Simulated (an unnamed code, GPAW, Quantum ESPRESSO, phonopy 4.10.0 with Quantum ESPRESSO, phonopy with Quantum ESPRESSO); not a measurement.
## Sr3Si (Pm-3m): zone-centre modes from displaced atoms

Is this structure of Sr3Si (Pm-3m) stable at the zone centre?

Calculated with Quantum ESPRESSO 7.5; DFT PBE, scalar-relativistic, plane waves, SSSP efficiency pseudopotentials (first level).

The structure was built from a prototype and need not be the compound's stable phase.

### Step 1. The starting structure

Symmetry: Pm-3m, No. 221, cubic system. The conventional cell has a = 5.570 Å, b = 5.570 Å, c = 5.570 Å, α = 90.00°, β = 90.00°, γ = 90.00°. Nearest to Si lie 12 Sr at 3.94 Å. Nearest to Sr lie 8 Sr at 3.94 Å and 4 Si at 3.94 Å. Farther neighbours are not listed.

### Step 2. A probe with smearing

A cheap run with smearing and empty bands tells whether the crystal has a gap, which sets the smearing width and the k meshes later on.

This step: DFT PBE, scalar-relativistic, plane waves, PAW; PAW set soft_1 (unnamed code).

Input file input.yaml:

```yaml
crystal:
  lattice:
    - [5.5699066, 0.0, 0.0]
    - [0.0, 5.5699066, 0.0]
    - [0.0, 0.0, 5.5699066]
  atoms:
    - { symbol: Si, position: [0.0, 0.0, 0.0] }
    - { symbol: Sr, position: [0.0, 0.5, 0.5] }
    - { symbol: Sr, position: [0.5, 0.0, 0.5] }
    - { symbol: Sr, position: [0.5, 0.5, 0.0] }
kpoints:
  mp_grid: { grid: [4, 4, 4] }
hamiltonian:
  xc: pbe
  pseudopotentials: { kind: paw, paw: { folder: soft_1 } }
scf:
  occupations: { method: gaussian, width: 0.1 }
output:
  forces: true
  stress: true
  eigenvalues: true
```

Launch:

```sh
$ dft run input.yaml --threads 4 --pin off --max-ram 9216MiB --backend cpu --events-out ev --progress --plain --runs-dir out
```

Numbers of over 12 decimals in the logs are rounded to 6 here.

Log:

```text
Engine: dft, aarch64-unknown-linux-gnu
Pseudopotentials: kind: paw
Pseudopotential: Si, paw, valence charge 4, recommended cutoff 420 eV (normal), soft_1/Si.paw
Pseudopotential: Sr, paw, valence charge 10, recommended cutoff 420 eV (normal), soft_1/Sr.paw
Functional definition: PBE
  parameter kappa = 0.804
  parameter beta = 0.066725
  exchange = pbe_x(kappa = kappa, mu = beta*pi^2/3)
  correlation = pbe_c(beta = beta)
Crystal: 4 atoms, lattice volume = 172.800 Å³
Basis set: ecut = 420 eV, 3407 PW (Γ), exchange–correlation on 80×80×80 points (8 copies of the dense FFT grid, shifted against one another)
Bands: 21, of which v1, the nominal top of the filled ones, is band 17 counted from 1 (16 counted from 0)
Symmetry: 48 space group operations
Space group: Pm-3m (ITA 221), of the structure as read, at distance tolerance 5.6e-5 Å
k-points: 10 of 64
Non-local potential: Si, projectors of the file, l = 0: 2, l = 1: 2, l = 2: 1
[...]
E_smearing   = -0.004948  (= −TS)
  E_closure    = -0.000000  (closes the sum)
  Σ components = -11268.321423   (vs F -11268.321423, Δ=0.00e0)
--- Forces (eV/Å), atoms counted from 1 ---
  atom   1  Si    -0.00000000     0.00000000    -0.00000000
  atom   2  Sr    -0.00000000    -0.00000000     0.00000000
  atom   3  Sr    -0.00000000     0.00000000     0.00000000
  atom   4  Sr    -0.00000000     0.00000000     0.00000000
  max |Σ_I F_I| component: 5.55e-30 eV/Å
--- Stress (GPa, compression-positive) ---
       -3.303640       0.000000       0.000000
        0.000000      -3.303640       0.000000
        0.000000       0.000000      -3.303640
  P = ⅓ Tr σ = -3.3036 GPa (-33.036 kbar)
--- Band table (eV; the first three rows and the last of 10) ---
  k-point 0: bands = [... 13 lower, 3.1992, 5.2810, 5.2810, 5.2810, 5.6121, 5.6121, 6.2357, 6.2357]
  k-point 1: bands = [... 13 lower, 3.0888, 4.5564, 5.0523, 5.0523, 6.0036, 6.2679, 6.4057, 6.6115]
  k-point 2: bands = [... 13 lower, 2.7547, 4.8931, 4.8931, 4.9383, 5.8709, 6.6320, 6.6482, 7.0191]
  k-point 9: bands = [... 13 lower, 4.5400, 4.5400, 4.5400, 4.8327, 4.8327, 4.8327, 6.0346, 7.7498]
[key lines of the parts left out:]
SCF converged after 8 iterations
Free energy (F): -11268.321423 eV
Fermi energy:    5.279437 eV
```

Run time: 0.76 s. Hardware: 4 threads of Arm Neoverse V2, shared host; peak memory 0.38 GiB; 2.6 s of CPU time.

Worked out from the results:

```
pressure          : -3.304 GPa
volume per atom   : 43.20 Å³
gap on the k-mesh : 0 eV
```

No gap opens on this mesh, so smearing is kept; the start stands at -3.3 GPa.

### Step 3. The level's own cell, Quantum ESPRESSO PBE

A level has its own equilibrium cell, which is sought here; levels that aren't relaxed below take the first one's cell. Plane waves with SSSP efficiency potentials: the basis doesn't move with the atoms and converges with the cutoff.

This step: DFT PBE, scalar-relativistic, plane waves, SSSP efficiency pseudopotentials (Quantum ESPRESSO 7.5).

Input file relax.py:

```python
import os
import numpy as np
from ase.io import read, write
from ase.calculators.espresso import Espresso, EspressoProfile
from ase.constraints import FixSymmetry
from ase.optimize import BFGS
from ase.filters import FrechetCellFilter

def calculator(label):
    return Espresso(profile=EspressoProfile(command='mpirun -n 4 pw.x -nk 4', pseudo_dir=os.path.abspath('pseudo')), directory=label,
                    pseudopotentials={'Si': 'Si.upf', 'Sr': 'Sr.upf'}, kpts=(8, 8, 8),
                    input_data=dict(ecutwfc=61.0, ecutrho=488.0, occupations='smearing', smearing='fd', degauss=0.00735, conv_thr=1e-10,
                                    mixing_beta=0.7, electron_maxstep=200, tprnfor=True, tstress=True, disk_io='none'))

atoms = read('POSCAR')
atoms.set_constraint(FixSymmetry(atoms, symprec=1e-3))
atoms.calc = calculator('relax')
opt = BFGS(FrechetCellFilter(atoms), trajectory='relax.traj')
if not opt.run(fmax=0.002, steps=80):
    raise RuntimeError('relaxation not converged')
print('cell', atoms.cell.cellpar().round(4), 'volume per atom', round(atoms.get_volume() / len(atoms), 4))
```

Input file POSCAR:

```
Si Sr
 1.0000000000000000
     5.5699066000000004    0.0000000000000000    0.0000000000000000
     0.0000000000000000    5.5699066000000004    0.0000000000000000
     0.0000000000000000    0.0000000000000000    5.5699066000000004
 Si  Sr 
   1   3
Direct
  0.0000000000000000  0.0000000000000000  0.0000000000000000
  0.0000000000000000  0.5000000000000000  0.5000000000000000
  0.5000000000000000  0.0000000000000000  0.5000000000000000
  0.5000000000000000  0.5000000000000000  0.0000000000000000
```

Launch:

```sh
$ python relax.py
```

Log:

```text
[clock times left out]
Step          Energy          fmax
BFGS:    0    -3018.335211        0.859924
BFGS:    1    -3018.366316        0.829676
BFGS:    2    -3018.696651        0.242400
BFGS:    3    -3018.720300        0.055356
BFGS:    4    -3018.721548        0.002541
BFGS:    5    -3018.721549        0.000032
cell [ 5.1931  5.1931  5.1931 90.     90.     90.    ] volume per atom 35.013
```

Relaxation path:

```
step  energy less that of the first step (eV)  volume (Å³)
   1                                   0.0000       172.80
   2                                  -0.0311       171.22
   3                                  -0.3614       147.37
   4                                  -0.3851       138.52
   5                                  -0.3863       140.12
   6                                  -0.3863       140.05
```

```
conventional cell, symmetrised  before  after   change
                         a (Å)   5.570  5.193   -6.8 %
                         b (Å)   5.570  5.193   -6.8 %
                         c (Å)   5.570  5.193   -6.8 %
              volume (Å³/atom)   43.20  35.01  -19.0 %
```

Final coordinates:

```
Si Sr
1.0
     5.19314    0.00000    0.00000
     0.00000    5.19314    0.00000
     0.00000    0.00000    5.19314
Si Sr
1 3
Direct
  0.00000 0.00000 0.00000
  0.00000 0.50000 0.50000
  0.50000 0.00000 0.50000
  0.50000 0.50000 0.00000
```

Numbers from this step:

```yaml
volume_per_atom: 35.01 Å³
```

The cutoff is raised for this step, since the stress converges more slowly than the forces and a low one would shrink the cell.

### Step 4. Displaced cells, Quantum ESPRESSO PBE (own cell)

At the zone centre all cells move alike, so single atoms of the unit cell are moved, by 0.02 Å along the few directions that symmetry leaves unlike.

Input file forces.py:

```python
import os
import numpy as np
from ase.io import read, write
from ase.calculators.espresso import Espresso, EspressoProfile
from glob import glob

def calculator(label):
    return Espresso(profile=EspressoProfile(command='mpirun -n 4 pw.x -nk 4', pseudo_dir=os.path.abspath('pseudo')), directory=label,
                    pseudopotentials={'Si': 'Si.upf', 'Sr': 'Sr.upf'}, kpts=(8, 8, 8),
                    input_data=dict(ecutwfc=45.0, ecutrho=360.0, occupations='smearing', smearing='fd', degauss=0.00735, conv_thr=1e-10,
                                    mixing_beta=0.7, electron_maxstep=200, tprnfor=True, tstress=False, disk_io='none'))

forces = []
for name in sorted(glob('POSCAR-*')):
    atoms = read(name, format='vasp')
    atoms.calc = calculator(name.replace('POSCAR', 'disp'))
    forces.append(atoms.get_forces())
    print(name, 'energy', round(atoms.get_potential_energy(), 6), 'eV  largest force', round(float(abs(forces[-1]).max()), 5), 'eV/A', flush=True)
np.save('forces.npy', np.array(forces))
```

Input file POSCAR:

```
Si Sr
 1.0000000000000000
     5.1931366000000008    0.0000000000000000    0.0000000000000000
     0.0000000000000000    5.1931366000000008    0.0000000000000000
     0.0000000000000000    0.0000000000000000    5.1931366000000008
 Si  Sr 
   1   3
Direct
  0.0000000000000000  0.0000000000000000  0.0000000000000000
  0.0000000000000000  0.5000000000000000  0.5000000000000000
  0.5000000000000000  0.0000000000000000  0.5000000000000000
  0.5000000000000000  0.5000000000000000  0.0000000000000000
```

Input file displace.py:

```python
import phonopy
from phonopy.interface.calculator import read_crystal_structure, write_supercells_with_displacements

cell, info = read_crystal_structure('POSCAR', interface_mode='vasp')
ph = phonopy.Phonopy(cell, supercell_matrix=[1, 1, 1], primitive_matrix='P')
ph.generate_displacements(distance=0.02)
write_supercells_with_displacements('vasp', ph.supercell, ph.supercells_with_displacements)
ph.save('phonopy_disp.yaml')
print(len(ph.supercells_with_displacements), 'displaced supercells of', len(ph.supercell), 'atoms')
```

Launch:

```sh
$ python displace.py
$ python forces.py
```

Log:

```text
POSCAR-001 energy -3018.720446 eV  largest force 0.02046 eV/A
POSCAR-002 energy -3018.71987 eV  largest force 0.07589 eV/A
```

The largest force components lie between 0.020 and 0.076 eV/Å. The forces are taken at 45 Ry, well under the cutoff of the relaxation, so they carry a larger basis error.

### Step 5. Force constants by phonopy, Quantum ESPRESSO PBE (own cell)

Forces over shifts give the constants, symmetry fills in the rest, and the drift of the forces is removed so that the acoustic modes vanish at Γ.

Input file phonons.py:

```python
import numpy as np
import phonopy

ph = phonopy.load('phonopy_disp.yaml', produce_fc=False, is_nac=False)
f = np.load('forces.npy')
ph.forces = f - f.mean(axis=1, keepdims=True)
ph.produce_force_constants()
ph.symmetrize_force_constants()
ph.run_qpoints([[0, 0, 0]])
print('THz', np.round(ph.qpoints.frequencies[0], 3))
ph.set_irreps([0, 0, 0], degeneracy_tolerance=0.05)
ph.show_irreps()
```

Launch:

```sh
$ python phonons.py
```

Log:

```text
THz [-0.     0.     0.     1.457  1.457  1.457  1.6    1.6    1.6    4.647
  4.647  4.647]

-------------------------------
  Irreducible representations
-------------------------------
q-point: [0. 0. 0.]
Point group: m-3m
Point group at q-point: m-3m

Original rotation matrices:

     1         2         3         4         5         6
 --------  --------  --------  --------  --------  --------
  1  0  0  -1  0  0   0 -1  0   0  1  0  -1  0  0   1  0  0
  0  1  0   0 -1  0   1  0  0  -1  0  0   0 -1  0   0  1  0
  0  0  1   0  0 -1   0  0  1   0  0 -1   0  0  1   0  0 -1

     7         8         9        10        11        12
 --------  --------  --------  --------  --------  --------
  0  1  0   0 -1  0   1  0  0  -1  0  0   0 -1  0   0  1  0
 -1  0  0   1  0  0   0 -1  0   0  1  0  -1  0  0   1  0  0
  0  0  1   0  0 -1   0  0 -1   0  0  1   0  0 -1   0  0  1

    13        14        15        16        17        18
 --------  --------  --------  --------  --------  --------
 -1  0  0   1  0  0   0  1  0   0 -1  0   0  0  1   0  0 -1
  0  1  0   0 -1  0   1  0  0  -1  0  0   1  0  0  -1  0  0
  0  0 -1   0  0  1   0  0 -1   0  0  1   0  1  0   0 -1  0

    19        20        21        22        23        24
 --------  --------  --------  --------  --------  --------
  0  0  1   0  0 -1   0  0  1   0  0 -1   0  0  1   0  0 -1
  0 -1  0   0  1  0  -1  0  0   1  0  0   0  1  0   0 -1  0
  1  0  0  -1  0  0   0 -1  0   0  1  0  -1  0  0   1  0  0

    25        26        27        28        29        30
 --------  --------  --------  --------  --------  --------
  0  0 -1   0  0  1   0  0 -1   0  0  1   0  0 -1   0  0  1
  1  0  0  -1  0  0   0 -1  0   0  1  0  -1  0  0   1  0  0
  0 -1  0   0  1  0  -1  0  0   1  0  0   0  1  0   0 -1  0

    31        32        33        34        35        36
 --------  --------  --------  --------  --------  --------
  0  0 -1   0  0  1   0  1  0   0 -1  0   1  0  0  -1  0  0
[...]
37        38        39        40        41        42
 --------  --------  --------  --------  --------  --------
[...]
43        44        45        46        47        48
 --------  --------  --------  --------  --------  --------
[...]
Transformation matrix:

 1.000  0.000  0.000
 0.000  1.000  0.000
 0.000  0.000  1.000

Rotation matrices after transformation matrix:

     E         i        C4        S4       C4^2       sgh
 --------  --------  --------  --------  --------  --------
[...]
C4        S4       C4^2       sgh       C2        sgd
 --------  --------  --------  --------  --------  --------
[...]
C4^2       sgh       C2        sgd       C3        S6
 --------  --------  --------  --------  --------  --------
[...]
C2        sgd       C3        S6        C4        S4
 --------  --------  --------  --------  --------  --------
[...]
C3        S6        C2        sgd       C3        S6
 --------  --------  --------  --------  --------  --------
[...]
C4        S4        C3        S6        C4        S4
 --------  --------  --------  --------  --------  --------
[...]
0  1  0   0 -1  0   0  0  1   0  0 -1   0  0  1   0  0 -1
  1  0  0  -1  0  0   1  0  0  -1  0  0   0 -1  0   0  1  0

    C3        S6        C2        sgd       C3        S6
 --------  --------  --------  --------  --------  --------
  0 -1  0   0  1  0  -1  0  0   1  0  0   0 -1  0   0  1  0
  0  0  1   0  0 -1   0  0  1   0  0 -1   0  0 -1   0  0  1
 -1  0  0   1  0  0   0  1  0   0 -1  0   1  0  0  -1  0  0

    C2        sgd       C3        S6        C4        S4
 --------  --------  --------  --------  --------  --------
 -1  0  0   1  0  0   0  1  0   0 -1  0   1  0  0  -1  0  0
  0  0 -1   0  0  1   0  0 -1   0  0  1   0  0 -1   0  0  1
  0 -1  0   0  1  0  -1  0  0   1  0  0   0  1  0   0 -1  0

Character table:

  1 (  -0.000): T1u
    ( 3,   0.0) ( 3, 180.0) ( 1,   0.0) ( 1, 180.0) ( 1, 180.0) ( 1,   0.0)
    ( 1,   0.0) ( 1, 180.0) ( 1, 180.0) ( 1,   0.0) ( 1, 180.0) ( 1,   0.0)
    ( 1, 180.0) ( 1,   0.0) ( 1, 180.0) ( 1,   0.0) ( 0,   0.0) ( 0,   0.0)
    ( 1, 180.0) ( 1,   0.0) ( 0,   0.0) ( 0,   0.0) ( 1,   0.0) ( 1, 180.0)
    ( 0,   0.0) ( 0,   0.0) ( 1, 180.0) ( 1,   0.0) ( 0,   0.0) ( 0,   0.0)
    ( 1,   0.0) ( 1, 180.0) ( 0,   0.0) ( 0,   0.0) ( 1,   0.0) ( 1, 180.0)
    ( 0,   0.0) ( 0,   0.0) ( 1, 180.0) ( 1,   0.0) ( 0,   0.0) ( 0,   0.0)
    ( 1, 180.0) ( 1,   0.0) ( 0,   0.0) ( 0,   0.0) ( 1,   0.0) ( 1, 180.0)

  4 (   1.457): T2u
    ( 3,   0.0) ( 3, 180.0) ( 1, 180.0) ( 1,   0.0) ( 1, 180.0) ( 1,   0.0)
    ( 1, 180.0) ( 1,   0.0) ( 1, 180.0) ( 1,   0.0) ( 1,   0.0) ( 1, 180.0)
    ( 1, 180.0) ( 1,   0.0) ( 1,   0.0) ( 1, 180.0) ( 0,   0.0) ( 0,   0.0)
    ( 1,   0.0) ( 1, 180.0) ( 0,   0.0) ( 0,   0.0) ( 1, 180.0) ( 1,   0.0)
    ( 0,   0.0) ( 0,   0.0) ( 1,   0.0) ( 1, 180.0) ( 0,   0.0) ( 0,   0.0)
    ( 1, 180.0) ( 1,   0.0) ( 0,   0.0) ( 0,   0.0) ( 1, 180.0) ( 1,   0.0)
    ( 0,   0.0) ( 0,   0.0) ( 1,   0.0) ( 1, 180.0) ( 0,   0.0) ( 0,   0.0)
    ( 1,   0.0) ( 1, 180.0) ( 0,   0.0) ( 0,   0.0) ( 1, 180.0) ( 1,   0.0)

  7 (   1.600): T1u
[...]
10 (   4.647): T1u
    ( 3,   0.0) ( 3, 180.0) ( 1,   0.0) ( 1, 180.0) ( 1, 180.0) ( 1,   0.0)
    ( 1,   0.0) ( 1, 180.0) ( 1, 180.0) ( 1,   0.0) ( 1, 180.0) ( 1,   0.0)
    ( 1, 180.0) ( 1,   0.0) ( 1, 180.0) ( 1,   0.0) ( 0,   0.0) ( 0,   0.0)
    ( 1, 180.0) ( 1,   0.0) ( 0,   0.0) ( 0,   0.0) ( 1,   0.0) ( 1, 180.0)
    ( 0,   0.0) ( 0,   0.0) ( 1, 180.0) ( 1,   0.0) ( 0,   0.0) ( 0,   0.0)
    ( 1,   0.0) ( 1, 180.0) ( 0,   0.0) ( 0,   0.0) ( 1,   0.0) ( 1, 180.0)
    ( 0,   0.0) ( 0,   0.0) ( 1, 180.0) ( 1,   0.0) ( 0,   0.0) ( 0,   0.0)
    ( 1, 180.0) ( 1,   0.0) ( 0,   0.0) ( 0,   0.0) ( 1,   0.0) ( 1, 180.0)
```

Numbers from this step:

```yaml
highest_optical_zone_centre_mode_no_lo_to_term: 155 cm⁻¹
lowest_optical_zone_centre_mode: 48.61 cm⁻¹
```

No LO-TO term; unit eigenvectors of the mass-weighted matrix. Modes at Γ, with each element's share of the kinetic energy:

```
mode  frequency (cm⁻¹)  symmetry  Si %  Sr %
   1               0.0       T1u    10    90
   2               0.0       T1u    10    90
   3               0.0       T1u    10    90
   4              48.6       T2u     0   100
   5              48.6       T2u     0   100
   6              48.6       T2u     0   100
   7              53.4       T1u    82    18
   8              53.4       T1u    82    18
   9              53.4       T1u    82    18
  10             155.0       T1u     8    92
  11             155.0       T1u     8    92
  12             155.0       T1u     8    92
```

Displacements in mode 4 (48.6 cm⁻¹), the largest set to 1:
```
Si1  0.00  0.00  0.00
Sr2  0.00  0.00 -1.00
Sr3  0.02  0.00  1.00
Sr4 -0.02  0.00  0.00
```

Displacements in mode 11 (155.0 cm⁻¹), the largest set to 1:
```
Si1  0.00  0.55 -0.62
Sr2  0.00  0.36 -0.40
Sr3  0.00 -0.90 -0.40
Sr4  0.00  0.36  1.00
```

The lowest optical mode at Γ lies at 49 cm⁻¹.

### Step 6. Forces on displaced atoms, GPAW PBE dzp

Atomic orbitals (dzp) on a grid make a smaller and less complete basis than plane waves.

This step: DFT PBE, scalar-relativistic, numerical atomic orbitals (dzp), GPAW PAW setups (GPAW 26.7.0).

Input file forces.py:

```python
import os
import numpy as np
from ase.io import read, write
from gpaw import GPAW, FermiDirac
from glob import glob
from ase.parallel import parprint, world

def calculator(label):
    return GPAW(mode='lcao', basis='dzp', h=0.14, xc='PBE', kpts={'size': (8, 8, 8), 'gamma': True},
                occupations=FermiDirac(0.1), convergence={'density': 1e-7}, maxiter=200, txt=label + '.txt')

forces = []
for name in sorted(glob('POSCAR-*')):
    atoms = read(name, format='vasp')
    atoms.calc = calculator(name.replace('POSCAR', 'disp'))
    forces.append(atoms.get_forces())
    parprint(name, 'energy', round(atoms.get_potential_energy(), 6), 'eV  largest force', round(float(abs(forces[-1]).max()), 5), 'eV/A', flush=True)
if world.rank == 0:
    np.save('forces.npy', np.array(forces))
```

POSCAR is that of step 4.

displace.py is that of step 4.

Launch:

```sh
$ python displace.py
$ mpirun -n 4 gpaw python forces.py
```

Log:

```text
POSCAR-001 energy -10.154987 eV  largest force 0.01956 eV/A
```

The run was cut off at its time limit.

The time allotted to this level ran out, so this level gives no phonons.

### Step 7. Results

* space group after relaxation: Pm-3m
* highest optical zone-centre mode (no LO-TO term) (first level): 155 cm⁻¹

With Quantum ESPRESSO PBE the optical modes of Sr3Si at the zone centre run from 49 to 155 cm⁻¹, so it is stable at Γ. No phonons were obtained from GPAW PBE dzp. These are harmonic frequencies at zero temperature: anharmonic shifts and linewidths and thermal expansion are left out. In a metal the frequencies hang on the k mesh and the smearing, most of all near Kohn anomalies. The structure is a hypothetical one, built on a prototype.

[Host names and launcher messages were left out of these logs when they were recorded.]

[Logs are printed without paths, hosts, clocks, repeated set-up lines and the standing remarks that a program may print on its own settings, such as how far it seeks lower states.]

[Hosts, paths, dates, database ids (printed as entryN), source tags and the programs' standing remarks are cut or masked in the printed files.]
